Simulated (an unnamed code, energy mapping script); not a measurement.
# Spin model of EuO from collinear orders, part 2 of 3

Wanted: the magnetic order of EuO, its couplings and an estimate of its ordering temperature, by PBEsol+U+J (6.9 eV, J 0.9 eV).

PBEsol with U = 6.9 eV, J = 0.9 eV on Eu f, ortho-atomic projectors; plane waves, U on orthogonalised atomic orbitals unless named otherwise, collinear spin, no spin–orbit coupling.

So far. Step 4 (Parallel start in cell B (4 atoms)): The run ends ferromagnetic. For each magnetic atom its energy differs from the parallel run of the first cell by 0.23 meV, an error that one common reference would have brought in. Step 5 (Run 4 (compensated +−; cell B, 4 atoms)): The run ends antiferromagnetic, 23.75 meV a magnetic atom above the parallel order of its cell.

### 6. Run 5 (parallel; cell C, 6 atoms)

A new cell needs its own zero of energy.

input.yaml reads:

```yaml
crystal:
  lattice:
    - [0.0, 2.57195, 2.57195]
    - [0.0, 2.57195, -2.57195]
    - [-7.71585, -2.57195, 0.0]
  atoms:
    - { symbol: Eu, position: [0.0, 0.0, 0.0], spin: 7.0 }
    - { symbol: Eu, position: [0.333333333, 0.333333333, 0.666666667], spin: 7.0 }
    - { symbol: Eu, position: [0.666666667, 0.666666667, 0.333333333], spin: 7.0 }
    - { symbol: O, position: [0.833333333, 0.833333333, 0.666666667] }
    - { symbol: O, position: [0.166666667, 0.166666667, 0.333333333] }
    - { symbol: O, position: [0.5, 0.5, 0.0] }
magnetization:
  spin_polarized: true
kpoints:
  mp_grid: { grid: [8, 8, 8] }
hamiltonian:
  xc: pbesol
  hubbard:
    sites:
      - { species: Eu, l: f, u: 6.9, j: 0.9 }
      - { site: 0, l: f, u: 6.9, j: 0.9, starting_ns: [{ spin: up, occupation_matrix: eu1_major }, { spin: down, occupation_matrix: eu1_minor }] }
      - { site: 1, l: f, u: 6.9, j: 0.9, starting_ns: [{ spin: up, occupation_matrix: eu1_major }, { spin: down, occupation_matrix: eu1_minor }] }
      - { site: 2, l: f, u: 6.9, j: 0.9, starting_ns: [{ spin: up, occupation_matrix: eu1_major }, { spin: down, occupation_matrix: eu1_minor }] }
    projectors: ortho-atomic
    occupation_matrices:
      eu1_major:
        matrix:
          - [0.987, 0.0, 0.0, 0.0, 0.0, 0.0, 0.0]
          - [0.0, 0.991, 0.0, 0.0, 0.0, 0.003, 0.0]
          - [0.0, 0.0, 0.991, 0.0, 0.0, 0.0, -0.003]
          - [0.0, 0.0, 0.0, 0.993, 0.0, 0.0, 0.0]
          - [0.0, 0.0, 0.0, 0.0, 0.986, 0.0, 0.0]
          - [0.0, 0.003, 0.0, 0.0, 0.0, 0.989, 0.0]
          - [0.0, 0.0, -0.003, 0.0, 0.0, 0.0, 0.989]
      eu1_minor:
        matrix:
          - [0.005, 0.0, 0.0, 0.0, 0.0, 0.0, 0.0]
          - [0.0, 0.003, 0.0, 0.0, 0.0, -0.001, 0.0]
          - [0.0, 0.0, 0.003, 0.0, 0.0, 0.0, 0.001]
          - [0.0, 0.0, 0.0, 0.002, 0.0, 0.0, 0.0]
          - [0.0, 0.0, 0.0, 0.0, 0.001, 0.0, 0.0]
          - [0.0, -0.001, 0.0, 0.0, 0.0, 0.004, 0.0]
          - [0.0, 0.0, 0.001, 0.0, 0.0, 0.0, 0.004]
scf:
  occupations: { method: fermi_dirac, width: 0.05 }
output:
  eigenvalues: true
```

Started as:

```
> dft run input.yaml --threads 8 --pin off --max-ram 61440MiB --backend cuda --events-out ev --progress --plain --runs-dir out --max-vram 78GiB
```

Numbers of over 12 decimals in the logs are rounded to 6 here.

Log:

```text
[...]
Crystal: 6 atoms, lattice volume = 102.080 Å³
Basis set: ecut = 420 eV, 1973 PW (Γ)
Bands: 54, of which v1, the nominal top of the filled ones, is band 35 counted from 1 (34 counted from 0)
Symmetry: 24 space group operations
k-points: 95 of 512
[...]
Starting moments: Σ|m| = 21 μB on 3 of 6 sites
[...]
k-point 1 ↑: bands = [... 31 lower, 11.7377, 11.7377, 11.7531, 11.8461, 11.8695, 11.8695, 11.8708, 12.3888, ... 15 higher]
  k-point 2 ↑: bands = [... 31 lower, 11.7492, 11.7492, 11.7664, 11.8518, 11.8518, 11.8564, 11.9185, 12.3905, ... 15 higher]
  k-point 94 ↓: bands = [... 31 lower, 19.1203, 20.6510, 21.1387, 21.7571, 21.7571, 21.9709, 21.9709, 22.0575, ... 15 higher]
Occupation matrices written to <dir>
[key lines of the parts left out:]
SCF converged after 16 iterations
Magnetization: 21.0000 μB (45.0000 up, 24.0000 down)
Free energy (F): -27683.860746 eV
Fermi energy:    12.711983 eV
```

Elapsed: 2.7 s, on 1 × NVIDIA GB200 with 8 threads of Arm Neoverse V2, shared host; peak memory 1.3 GiB.

The run ends ferromagnetic. For each magnetic atom its energy differs from the parallel run of the first cell by 0.06 meV, an error that one common reference would have brought in.

### 7. Uncompensated ++− start in cell C (6 atoms)

This order reverses 5.33 of the 12 neighbours at 3.64 Å, 1.33 of the 6 neighbours at 5.14 Å and 16 of the 24 neighbours at 6.30 Å, counted for an average magnetic atom.

input.yaml: that of step 6 with these lines changed.

```diff
@@ -8,3 +8,3 @@
     - { symbol: Eu, position: [0.333333333, 0.333333333, 0.666666667], spin: 7.0 }
-    - { symbol: Eu, position: [0.666666667, 0.666666667, 0.333333333], spin: 7.0 }
+    - { symbol: Eu, position: [0.666666667, 0.666666667, 0.333333333], spin: -7.0 }
     - { symbol: O, position: [0.833333333, 0.833333333, 0.666666667] }
@@ -23,3 +23,3 @@
       - { site: 1, l: f, u: 6.9, j: 0.9, starting_ns: [{ spin: up, occupation_matrix: eu1_major }, { spin: down, occupation_matrix: eu1_minor }] }
-      - { site: 2, l: f, u: 6.9, j: 0.9, starting_ns: [{ spin: up, occupation_matrix: eu1_major }, { spin: down, occupation_matrix: eu1_minor }] }
+      - { site: 2, l: f, u: 6.9, j: 0.9, starting_ns: [{ spin: up, occupation_matrix: eu1_minor }, { spin: down, occupation_matrix: eu1_major }] }
     projectors: ortho-atomic
```

Log:

```text
[...]
Crystal: 6 atoms, lattice volume = 102.080 Å³
Basis set: ecut = 420 eV, 1973 PW (Γ)
Bands: 54, of which v1, the nominal top of the filled ones, is band 35 counted from 1 (34 counted from 0)
Symmetry: 8 space group operations
k-points: 95 of 512
[...]
Starting moments: Σ|m| = 21 μB on 3 of 6 sites
[...]
k-point 1 ↑: bands = [... 31 lower, 11.9059, 11.9059, 12.3622, 12.4174, 12.4174, 12.5381, 12.5381, 13.2118, ... 15 higher]
  k-point 2 ↑: bands = [... 31 lower, 11.8879, 11.8879, 12.2636, 12.4200, 12.4200, 12.5217, 12.5217, 13.0716, ... 15 higher]
  k-point 94 ↓: bands = [... 31 lower, 13.2533, 14.4604, 15.0903, 17.6519, 17.9087, 18.0899, 18.5751, 19.0761, ... 15 higher]
Occupation matrices written to <dir>
[key lines of the parts left out:]
SCF converged after 15 iterations
Magnetization: 7.0002 μB (38.0001 up, 30.9999 down)
Free energy (F): -27683.808919 eV
Fermi energy:    12.786871 eV
```

Elapsed: 2.5 s, on 1 × NVIDIA GB200 with 8 threads; peak memory 1.3 GiB; 7.8 s of CPU time.

The run ends ferrimagnetic, 17.07 meV a magnetic atom above the parallel order of its cell.

### 8. Run 7 (parallel; cell D, 6 atoms)

A new cell needs its own zero of energy.

This run holds the same structure in another cell (b 3.637 → 5.144 Å, c 8.133 → 6.300 Å, α 102.9 → 114.1°, β 102.9 → 106.8°).

input.yaml: that of step 7 with these lines changed.

```diff
@@ -2,12 +2,12 @@
   lattice:
-    - [0.0, 2.57195, 2.57195]
-    - [0.0, 2.57195, -2.57195]
-    - [-7.71585, -2.57195, 0.0]
+    - [0.0, -2.57195, -2.57195]
+    - [-5.1439, 0.0, 0.0]
+    - [2.57195, 5.1439, -2.57195]
   atoms:
+    - { symbol: Eu, position: [0.666666667, 0.666666667, 0.333333333], spin: 7.0 }
+    - { symbol: Eu, position: [0.333333333, 0.333333333, 0.666666667], spin: 7.0 }
     - { symbol: Eu, position: [0.0, 0.0, 0.0], spin: 7.0 }
-    - { symbol: Eu, position: [0.333333333, 0.333333333, 0.666666667], spin: 7.0 }
-    - { symbol: Eu, position: [0.666666667, 0.666666667, 0.333333333], spin: -7.0 }
-    - { symbol: O, position: [0.833333333, 0.833333333, 0.666666667] }
-    - { symbol: O, position: [0.166666667, 0.166666667, 0.333333333] }
-    - { symbol: O, position: [0.5, 0.5, 0.0] }
+    - { symbol: O, position: [0.666666667, 0.166666667, 0.333333333] }
+    - { symbol: O, position: [0.333333333, 0.833333333, 0.666666667] }
+    - { symbol: O, position: [0.0, 0.5, 0.0] }
 magnetization:
@@ -23,3 +23,3 @@
       - { site: 1, l: f, u: 6.9, j: 0.9, starting_ns: [{ spin: up, occupation_matrix: eu1_major }, { spin: down, occupation_matrix: eu1_minor }] }
-      - { site: 2, l: f, u: 6.9, j: 0.9, starting_ns: [{ spin: up, occupation_matrix: eu1_minor }, { spin: down, occupation_matrix: eu1_major }] }
+      - { site: 2, l: f, u: 6.9, j: 0.9, starting_ns: [{ spin: up, occupation_matrix: eu1_major }, { spin: down, occupation_matrix: eu1_minor }] }
     projectors: ortho-atomic
```

Log:

```text
[...]
Crystal: 6 atoms, lattice volume = 102.080 Å³
Basis set: ecut = 420 eV, 2005 PW (Γ)
Bands: 54, of which v1, the nominal top of the filled ones, is band 35 counted from 1 (34 counted from 0)
Symmetry: 12 space group operations
k-points: 150 of 512
[...]
Starting moments: Σ|m| = 21 μB on 3 of 6 sites
[...]
k-point 1 ↑: bands = [... 31 lower, 11.7782, 11.7883, 11.8221, 11.8361, 11.8567, 11.8569, 11.8641, 11.8736, ... 15 higher]
  k-point 2 ↑: bands = [... 31 lower, 11.7614, 11.8058, 11.8310, 11.8460, 11.8575, 11.8675, 11.8744, 11.8869, ... 15 higher]
  k-point 149 ↓: bands = [... 31 lower, 19.7565, 19.7565, 20.2747, 20.2747, 21.7863, 21.7863, 21.7942, 21.7942, ... 15 higher]
Occupation matrices written to <dir>
[key lines of the parts left out:]
SCF converged after 16 iterations
Magnetization: 21.0000 μB (45.0000 up, 24.0000 down)
Free energy (F): -27683.860910 eV
Fermi energy:    12.721056 eV
```

The job ended after 4.3 s (1 × NVIDIA GB200 with 8 threads; peak memory 1.4 GiB; 15 s of CPU time).

The run ends ferromagnetic. For each magnetic atom its energy differs from the parallel run of the first cell by -0.04 meV, an error that one common reference would have brought in.

### 9. Run 8 (uncompensated ++−; cell D, 6 atoms)

This order reverses 6.67 of the 12 neighbours at 3.64 Å, 2.67 of the 6 neighbours at 5.14 Å and 8 of the 24 neighbours at 6.30 Å, counted for an average magnetic atom.

input.yaml: that of step 8 with these lines changed.

```diff
@@ -8,3 +8,3 @@
     - { symbol: Eu, position: [0.333333333, 0.333333333, 0.666666667], spin: 7.0 }
-    - { symbol: Eu, position: [0.0, 0.0, 0.0], spin: 7.0 }
+    - { symbol: Eu, position: [0.0, 0.0, 0.0], spin: -7.0 }
     - { symbol: O, position: [0.666666667, 0.166666667, 0.333333333] }
@@ -23,3 +23,3 @@
       - { site: 1, l: f, u: 6.9, j: 0.9, starting_ns: [{ spin: up, occupation_matrix: eu1_major }, { spin: down, occupation_matrix: eu1_minor }] }
-      - { site: 2, l: f, u: 6.9, j: 0.9, starting_ns: [{ spin: up, occupation_matrix: eu1_major }, { spin: down, occupation_matrix: eu1_minor }] }
+      - { site: 2, l: f, u: 6.9, j: 0.9, starting_ns: [{ spin: up, occupation_matrix: eu1_minor }, { spin: down, occupation_matrix: eu1_major }] }
     projectors: ortho-atomic
```

Log:

```text
[...]
Crystal: 6 atoms, lattice volume = 102.080 Å³
Basis set: ecut = 420 eV, 2005 PW (Γ)
Bands: 54, of which v1, the nominal top of the filled ones, is band 35 counted from 1 (34 counted from 0)
Symmetry: 4 space group operations
k-points: 150 of 512
[...]
Starting moments: Σ|m| = 21 μB on 3 of 6 sites
[...]
k-point 1 ↑: bands = [... 31 lower, 11.8651, 11.9239, 11.9289, 12.0386, 12.3389, 12.3914, 12.4069, 14.1034, ... 15 higher]
  k-point 2 ↑: bands = [... 31 lower, 11.9156, 11.9331, 11.9340, 12.0908, 12.2321, 12.3240, 12.3453, 13.8665, ... 15 higher]
  k-point 149 ↓: bands = [... 31 lower, 16.0262, 16.1331, 16.7291, 16.7291, 17.4913, 17.8399, 18.8780, 19.1528, ... 15 higher]
Occupation matrices written to <dir>
[key lines of the parts left out:]
SCF converged after 15 iterations
Magnetization: 7.0000 μB (38.0000 up, 31.0000 down)
Free energy (F): -27683.794173 eV
Fermi energy:    12.755745 eV
```

It took 3.8 s on 1 × NVIDIA GB200 with 8 threads; peak memory 1.5 GiB.

The run ends ferrimagnetic, 22.07 meV a magnetic atom above the parallel order of its cell.

### 10. Parallel start in cell E (6 atoms)

A new cell needs its own zero of energy.

This run holds the same structure in another cell (b 5.144 → 3.637 Å, c 6.300 → 8.909 Å, α 114.1 → 90.0°, β 106.8 → 90.0°, γ 90.0 → 120.0°).

input.yaml reads:

```yaml
crystal:
  lattice:
    - [0.0, 2.57195, 2.57195]
    - [-2.57195, 0.0, -2.57195]
    - [-5.1439, -5.1439, 5.1439]
  atoms:
    - { symbol: Eu, position: [0.0, 0.0, 0.0], spin: 7.0 }
    - { symbol: Eu, position: [0.333333333, 0.666666667, 0.666666667], spin: 7.0 }
    - { symbol: Eu, position: [0.666666667, 0.333333333, 0.333333333], spin: 7.0 }
    - { symbol: O, position: [0.666666667, 0.333333333, 0.833333333] }
    - { symbol: O, position: [0.0, 0.0, 0.5] }
    - { symbol: O, position: [0.333333333, 0.666666667, 0.166666667] }
magnetization:
  spin_polarized: true
kpoints:
  mp_grid: { grid: [9, 9, 3] }
hamiltonian:
  xc: pbesol
  hubbard:
    sites:
      - { species: Eu, l: f, u: 6.9, j: 0.9 }
      - { site: 0, l: f, u: 6.9, j: 0.9, starting_ns: [{ spin: up, occupation_matrix: eu1_major }, { spin: down, occupation_matrix: eu1_minor }] }
      - { site: 1, l: f, u: 6.9, j: 0.9, starting_ns: [{ spin: up, occupation_matrix: eu1_major }, { spin: down, occupation_matrix: eu1_minor }] }
      - { site: 2, l: f, u: 6.9, j: 0.9, starting_ns: [{ spin: up, occupation_matrix: eu1_major }, { spin: down, occupation_matrix: eu1_minor }] }
    projectors: ortho-atomic
    occupation_matrices:
      eu1_major:
        matrix:
          - [0.987, 0.0, 0.0, 0.0, 0.0, 0.0, 0.0]
          - [0.0, 0.991, 0.0, 0.0, 0.0, 0.003, 0.0]
          - [0.0, 0.0, 0.991, 0.0, 0.0, 0.0, -0.003]
          - [0.0, 0.0, 0.0, 0.993, 0.0, 0.0, 0.0]
          - [0.0, 0.0, 0.0, 0.0, 0.986, 0.0, 0.0]
          - [0.0, 0.003, 0.0, 0.0, 0.0, 0.989, 0.0]
          - [0.0, 0.0, -0.003, 0.0, 0.0, 0.0, 0.989]
      eu1_minor:
        matrix:
          - [0.005, 0.0, 0.0, 0.0, 0.0, 0.0, 0.0]
          - [0.0, 0.003, 0.0, 0.0, 0.0, -0.001, 0.0]
          - [0.0, 0.0, 0.003, 0.0, 0.0, 0.0, 0.001]
          - [0.0, 0.0, 0.0, 0.002, 0.0, 0.0, 0.0]
          - [0.0, 0.0, 0.0, 0.0, 0.001, 0.0, 0.0]
          - [0.0, -0.001, 0.0, 0.0, 0.0, 0.004, 0.0]
          - [0.0, 0.0, 0.001, 0.0, 0.0, 0.0, 0.004]
scf:
  occupations: { method: fermi_dirac, width: 0.05 }
output:
  eigenvalues: true
```

Log:

```text
[...]
Crystal: 6 atoms, lattice volume = 102.080 Å³
Basis set: ecut = 420 eV, 1961 PW (Γ)
Bands: 54, of which v1, the nominal top of the filled ones, is band 35 counted from 1 (34 counted from 0)
Symmetry: 12 space group operations
k-points: 70 of 243
[...]
Starting moments: Σ|m| = 21 μB on 3 of 6 sites
[...]
k-point 1 ↑: bands = [... 31 lower, 11.8345, 11.8345, 11.8681, 11.8681, 11.8780, 11.8808, 11.8851, 11.8863, ... 15 higher]
  k-point 2 ↑: bands = [... 31 lower, 11.8362, 11.8441, 11.8506, 11.8627, 11.8745, 11.8921, 11.9312, 11.9423, ... 15 higher]
  k-point 69 ↓: bands = [... 31 lower, 19.4883, 19.6839, 20.3353, 20.5768, 20.8645, 21.5062, 21.6971, 21.7357, ... 15 higher]
Occupation matrices written to <dir>
[key lines of the parts left out:]
SCF converged after 16 iterations
Magnetization: 21.0000 μB (45.0000 up, 24.0000 down)
Free energy (F): -27683.860994 eV
Fermi energy:    12.739566 eV
```

Run time: 2.2 s. Hardware: 1 × NVIDIA GB200 with 8 threads; peak memory 1.2 GiB; 6.9 s of CPU time.

The run ends ferromagnetic. For each magnetic atom its energy differs from the parallel run of the first cell by -0.08 meV, an error that one common reference would have brought in.

### 11. Run 10 (uncompensated ++−; cell E, 6 atoms)

This order reverses 4 of the 12 neighbours at 3.64 Å, 4 of the 6 neighbours at 5.14 Å and 12 of the 24 neighbours at 6.30 Å, counted for an average magnetic atom.

input.yaml: that of step 10 with these lines changed.

```diff
@@ -8,3 +8,3 @@
     - { symbol: Eu, position: [0.333333333, 0.666666667, 0.666666667], spin: 7.0 }
-    - { symbol: Eu, position: [0.666666667, 0.333333333, 0.333333333], spin: 7.0 }
+    - { symbol: Eu, position: [0.666666667, 0.333333333, 0.333333333], spin: -7.0 }
     - { symbol: O, position: [0.666666667, 0.333333333, 0.833333333] }
@@ -23,3 +23,3 @@
       - { site: 1, l: f, u: 6.9, j: 0.9, starting_ns: [{ spin: up, occupation_matrix: eu1_major }, { spin: down, occupation_matrix: eu1_minor }] }
-      - { site: 2, l: f, u: 6.9, j: 0.9, starting_ns: [{ spin: up, occupation_matrix: eu1_major }, { spin: down, occupation_matrix: eu1_minor }] }
+      - { site: 2, l: f, u: 6.9, j: 0.9, starting_ns: [{ spin: up, occupation_matrix: eu1_minor }, { spin: down, occupation_matrix: eu1_major }] }
     projectors: ortho-atomic
```

Log:

```text
[...]
Crystal: 6 atoms, lattice volume = 102.080 Å³
Basis set: ecut = 420 eV, 1961 PW (Γ)
Bands: 54, of which v1, the nominal top of the filled ones, is band 35 counted from 1 (34 counted from 0)
Symmetry: 4 space group operations
k-points: 70 of 243
[...]
Starting moments: Σ|m| = 21 μB on 3 of 6 sites
[...]
k-point 1 ↑: bands = [... 31 lower, 11.9212, 11.9882, 12.0467, 12.0467, 12.3257, 12.4016, 12.4016, 14.4732, ... 15 higher]
  k-point 2 ↑: bands = [... 31 lower, 11.9113, 11.9829, 11.9884, 12.0219, 12.2963, 12.3437, 12.3946, 14.3989, ... 15 higher]
  k-point 69 ↓: bands = [... 31 lower, 13.5657, 15.1513, 16.6159, 17.7973, 18.0222, 18.5083, 18.8928, 19.1839, ... 15 higher]
Occupation matrices written to <dir>
[key lines of the parts left out:]
SCF converged after 15 iterations
Magnetization: 7.0000 μB (38.0000 up, 31.0000 down)
Free energy (F): -27683.813852 eV
Fermi energy:    12.779012 eV
```

Wall time 1.9 s (1 × NVIDIA GB200 with 8 threads); peak memory 1.2 GiB.

The run ends ferrimagnetic, 15.54 meV a magnetic atom above the parallel order of its cell.

### 12. Order 11: parallel, cell F of 8 atoms

A new cell needs its own zero of energy.

input.yaml: that of step 11 with these lines changed.

```diff
@@ -3,11 +3,13 @@
     - [0.0, 2.57195, 2.57195]
-    - [-2.57195, 0.0, -2.57195]
-    - [-5.1439, -5.1439, 5.1439]
+    - [0.0, 2.57195, -2.57195]
+    - [-10.2878, 0.0, 0.0]
   atoms:
     - { symbol: Eu, position: [0.0, 0.0, 0.0], spin: 7.0 }
-    - { symbol: Eu, position: [0.333333333, 0.666666667, 0.666666667], spin: 7.0 }
-    - { symbol: Eu, position: [0.666666667, 0.333333333, 0.333333333], spin: -7.0 }
-    - { symbol: O, position: [0.666666667, 0.333333333, 0.833333333] }
-    - { symbol: O, position: [0.0, 0.0, 0.5] }
-    - { symbol: O, position: [0.333333333, 0.666666667, 0.166666667] }
+    - { symbol: Eu, position: [0.0, 0.0, 0.5], spin: 7.0 }
+    - { symbol: Eu, position: [0.5, 0.5, 0.25], spin: 7.0 }
+    - { symbol: Eu, position: [0.5, 0.5, 0.75], spin: 7.0 }
+    - { symbol: O, position: [0.0, 0.0, 0.75] }
+    - { symbol: O, position: [0.0, 0.0, 0.25] }
+    - { symbol: O, position: [0.5, 0.5, 0.0] }
+    - { symbol: O, position: [0.5, 0.5, 0.5] }
 magnetization:
@@ -15,3 +17,3 @@
 kpoints:
-  mp_grid: { grid: [9, 9, 3] }
+  mp_grid: { grid: [8, 8, 3] }
 hamiltonian:
@@ -23,3 +25,4 @@
       - { site: 1, l: f, u: 6.9, j: 0.9, starting_ns: [{ spin: up, occupation_matrix: eu1_major }, { spin: down, occupation_matrix: eu1_minor }] }
-      - { site: 2, l: f, u: 6.9, j: 0.9, starting_ns: [{ spin: up, occupation_matrix: eu1_minor }, { spin: down, occupation_matrix: eu1_major }] }
+      - { site: 2, l: f, u: 6.9, j: 0.9, starting_ns: [{ spin: up, occupation_matrix: eu1_major }, { spin: down, occupation_matrix: eu1_minor }] }
+      - { site: 3, l: f, u: 6.9, j: 0.9, starting_ns: [{ spin: up, occupation_matrix: eu1_major }, { spin: down, occupation_matrix: eu1_minor }] }
     projectors: ortho-atomic
```

Log:

```text
[...]
Crystal: 8 atoms, lattice volume = 136.106 Å³
Basis set: ecut = 420 eV, 2595 PW (Γ)
Bands: 72, of which v1, the nominal top of the filled ones, is band 46 counted from 1 (45 counted from 0)
Symmetry: 32 space group operations
k-points: 42 of 192
[...]
Starting moments: Σ|m| = 28 μB on 4 of 8 sites
[...]
--- Band table (eV; the first three rows and the last of 84) ---
  k-point 0 ↑: bands = [... 42 lower, 11.7478, 11.7478, 11.7478, 11.8433, 11.8746, 11.8746, 11.8753, 11.9193, ... 12 higher]
  k-point 1 ↑: bands = [... 42 lower, 11.7660, 11.7914, 11.7951, 11.7951, 11.8057, 11.8506, 11.8506, 11.8559, ... 12 higher]
  k-point 2 ↑: bands = [... 42 lower, 11.7543, 11.7979, 11.7979, 11.8323, 11.8438, 11.8485, 11.8699, 11.9072, ... 12 higher]
  k-point 41 ↓: bands = [... 42 lower, 19.6996, 19.6996, 21.3454, 21.3454, 21.7568, 21.7568, 21.9494, 21.9494, ... 11 higher]
Occupation matrices written to <dir>
[key lines of the parts left out:]
SCF converged after 16 iterations
```

The job ended after 3.8 s (1 × NVIDIA GB200 with 8 threads; peak memory 1.2 GiB).

The run ends ferromagnetic. For each magnetic atom its energy differs from the parallel run of the first cell by 0.23 meV, an error that one common reference would have brought in.

(Part 2 of 3 ends here.)

[Logs and program files are shortened in this print: banners, set-up blocks, solver, clock and traceback lines can be left out without a mark of their own.]

[Logs are printed without paths, hosts, clocks, repeated set-up lines and the standing remarks that a program may print on its own settings, such as how far it seeks lower states.]

[Hosts, paths, dates, database ids (printed as entryN), source tags and the programs' standing remarks are cut or masked in the printed files.]

[Where a cell is said to come from a database of computed structures, the database is the Materials Project.]
